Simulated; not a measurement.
# Simulated STM of Ag(100)-p(2x2)-C, hollow site, part 2 of 2

Aim: Tersoff-Hamann images and vacuum spectra of Ag(100)-p(2x2)-C, hollow site.

Plane-wave DFT, PBE-D3(BJ), built-in PAW (the session's first sound run).

So far, work function, upper face (eV): step 2 (relaxation) 4.80; step 3 (band densities for the images) 4.82.

**4. The same run with other settings**

A run with a changed input: it repeats the earlier run that gave the images with kpoints.mp_grid.grid from [10, 10, 1] to [3, 3, 1]; its output block differs too.

input.yaml

```yaml
crystal:
  lattice:
    - [5.7841334701, 0.0, 0.0]
    - [0.0, 5.7841334701, 0.0]
    - [0.0, 0.0, 24.082332571]
  atoms:
    - { symbol: Ag, position: [0.25, 0.25, 0.3529558432] }
    - { symbol: Ag, position: [0.25, 0.75, 0.3529558432] }
    - { symbol: Ag, position: [0.75, 0.25, 0.3529558432] }
    - { symbol: Ag, position: [0.75, 0.75, 0.3529558432] }
    - { symbol: Ag, position: [0.0, 0.0, 0.4378728667] }
    - { symbol: Ag, position: [0.0, 0.5, 0.4378728667] }
    - { symbol: Ag, position: [0.5, 0.0, 0.4378728667] }
    - { symbol: Ag, position: [0.5, 0.5, 0.4378728667] }
    - { symbol: Ag, position: [0.25, 0.25, 0.5235330505] }
    - { symbol: Ag, position: [0.25, 0.75, 0.5227712915] }
    - { symbol: Ag, position: [0.75, 0.25, 0.5227712915] }
    - { symbol: Ag, position: [0.75, 0.75, 0.5242610026] }
    - { symbol: Ag, position: [-0.0089396605, -0.0089396605, 0.6111514318] }
    - { symbol: Ag, position: [-0.0089396605, 0.5089396605, 0.6111514318] }
    - { symbol: Ag, position: [0.5089396605, -0.0089396605, 0.6111514318] }
    - { symbol: Ag, position: [0.5089396605, 0.5089396605, 0.6111514318] }
    - { symbol: C, position: [0.25, 0.25, 0.6204088053] }
kpoints:
  mp_grid: { grid: [3, 3, 1] }
hamiltonian:
  xc: pbe
  dispersion: d3bj
scf:
  occupations: { method: fermi_dirac, width: 0.05 }
  convergence: { dr2_threshold: 1.0e-09 }
  n_extra_bands: 33
efield:
  axis: 3
  dipole_correction: true
  ramp_position: 0.97
  ramp_width: 0.06
output:
  band_densities: [{ e_range: [-0.5, 0] }, { e_range: [0, 0.5] }]
  write_potential: true
  write_density: true
  volumetric_format: npy
```

On the command line:

```console
$ dft run input.yaml --threads 4 --pin off --max-ram 12288MiB --backend cpu --events-out ev --progress --plain --runs-dir out
```

The job ended after 12 s (4 threads of Intel Xeon Platinum 8488C (Sapphire Rapids), shared host; peak memory 2.1 GiB).

```
                                    quantity  this run  earlier run  difference
              work function, upper face (eV)     4.795        4.824      -0.030
              work function, lower face (eV)     4.307        4.353      -0.046
               dipole along the normal (e·Å)  -0.09029     -0.08721     -0.0031
              decay constant at -0.5 V (Å⁻¹)     1.189        1.185      0.0045
corrugation at -0.5 V, setpoint from 3 Å (Å)    0.3565       0.4429      -0.086
              decay constant at +0.5 V (Å⁻¹)     1.178        1.164       0.013
corrugation at +0.5 V, setpoint from 3 Å (Å)    0.2010       0.2268      -0.026
```

What moves beyond 0.01 in its unit (for the dipole 0.5 % and 5e-5 e·Å, for corrugations under 0.1 Å a tenth of their size): corrugation at -0.5 V, setpoint from 3 Å (-0.0864 Å), dipole along the normal (-0.00308 e·Å), work function, lower face (-0.0462 eV), work function, upper face (-0.0295 eV) and corrugation at +0.5 V, setpoint from 3 Å (-0.0258 Å), among others.

The change shows in the results, which are not taken further.

**5. A changed input**

Another changed input: it repeats the earlier run that gave the images with scf.occupations.method from fermi_dirac to tetrahedron_uncorrected, scf.occupations.width from 0.05 removed and scf.algorithm to density_mixing; its output block differs too.

Edit input.yaml of step 4 so:

```diff
@@ -24,3 +24,3 @@
 kpoints:
-  mp_grid: { grid: [3, 3, 1] }
+  mp_grid: { grid: [10, 10, 1] }
 hamiltonian:
@@ -29,5 +29,6 @@
 scf:
-  occupations: { method: fermi_dirac, width: 0.05 }
+  occupations: { method: tetrahedron_uncorrected }
   convergence: { dr2_threshold: 1.0e-09 }
   n_extra_bands: 33
+  algorithm: density_mixing
 efield:
```

Run time: 87 s. Hardware: 4 threads; peak memory 4.9 GiB; 5.7 min of CPU time.

```
                                    quantity  this run  earlier run  difference
              work function, upper face (eV)     4.830        4.824      0.0054
              work function, lower face (eV)     4.366        4.353       0.013
               dipole along the normal (e·Å)  -0.08575     -0.08721      0.0015
              decay constant at -0.5 V (Å⁻¹)     1.185        1.185     -8.3e-5
corrugation at -0.5 V, setpoint from 3 Å (Å)    0.4355       0.4429     -0.0075
              decay constant at +0.5 V (Å⁻¹)     1.166        1.164      0.0020
corrugation at +0.5 V, setpoint from 3 Å (Å)    0.2496       0.2268       0.023
```

What moves beyond 0.01 in its unit (for the dipole 0.5 % and 5e-5 e·Å, for corrugations under 0.1 Å a tenth of their size): dipole along the normal (+0.00146 e·Å), corrugation at +0.5 V, setpoint from 3 Å (+0.0228 Å) and work function, lower face (+0.0133 eV).

The change shows in the results, which are not taken further.

**6. What came out**

```yaml
work_function: 4.82 eV
filled_states_sample_bias_minus_0p1_v_setpoint_the_mean_density_at_3_a: corrugation 0.81 Å, highest over C
filled_states_sample_bias_minus_0p1_v_setpoint_the_mean_density_at_4p5_a: corrugation 0.57 Å, highest over C
filled_states_sample_bias_minus_0p5_v_setpoint_the_mean_density_at_3_a: corrugation 0.44 Å, highest over C
filled_states_sample_bias_minus_0p5_v_setpoint_the_mean_density_at_4p5_a: corrugation 0.19 Å, highest over C
filled_states_sample_bias_minus_1_v_setpoint_the_mean_density_at_3_a: corrugation 0.39 Å, highest over C
filled_states_sample_bias_minus_1_v_setpoint_the_mean_density_at_4p5_a: corrugation 0.17 Å, highest over C
empty_states_sample_bias_plus_0p1_v_setpoint_the_mean_density_at_3_a: corrugation 0.41 Å, highest over C
empty_states_sample_bias_plus_0p1_v_setpoint_the_mean_density_at_4p5_a: corrugation 0.27 Å, highest over C
empty_states_sample_bias_plus_0p5_v_setpoint_the_mean_density_at_3_a: corrugation 0.23 Å, highest over C
empty_states_sample_bias_plus_0p5_v_setpoint_the_mean_density_at_4p5_a: corrugation 0.15 Å, highest over C
empty_states_sample_bias_plus_1_v_setpoint_the_mean_density_at_3_a: corrugation 0.34 Å, highest over C
empty_states_sample_bias_plus_1_v_setpoint_the_mean_density_at_4p5_a: corrugation 0.28 Å, highest over C
```

What this shows: The bright spots lie over C in the filled states and over C in the empty states, with corrugations from 0.15 to 0.81 Å. Between 3 and 5 Å the density falls as exp(−2κz) with κ from 1.14 to 1.24 Å⁻¹, so the current drops by a factor of 9.8 to 12 per ångström. Windows of 0.1 eV or less hold few states of the mesh, so their images are sensitive to sampling. The Tersoff-Hamann model takes an s-wave tip and leaves out forces between tip and sample. The in-plane cell was held at the value typed in, not relaxed. Spin-orbit coupling is left out, which matters for the bands of elements this heavy.

[Logs are printed without paths, hosts, clocks, repeated set-up lines and the standing remarks that a program may print on its own settings, such as how far it seeks lower states.]

[Hosts, paths, dates, database ids (printed as entryN), source tags and the programs' standing remarks are cut or masked in the printed files.]
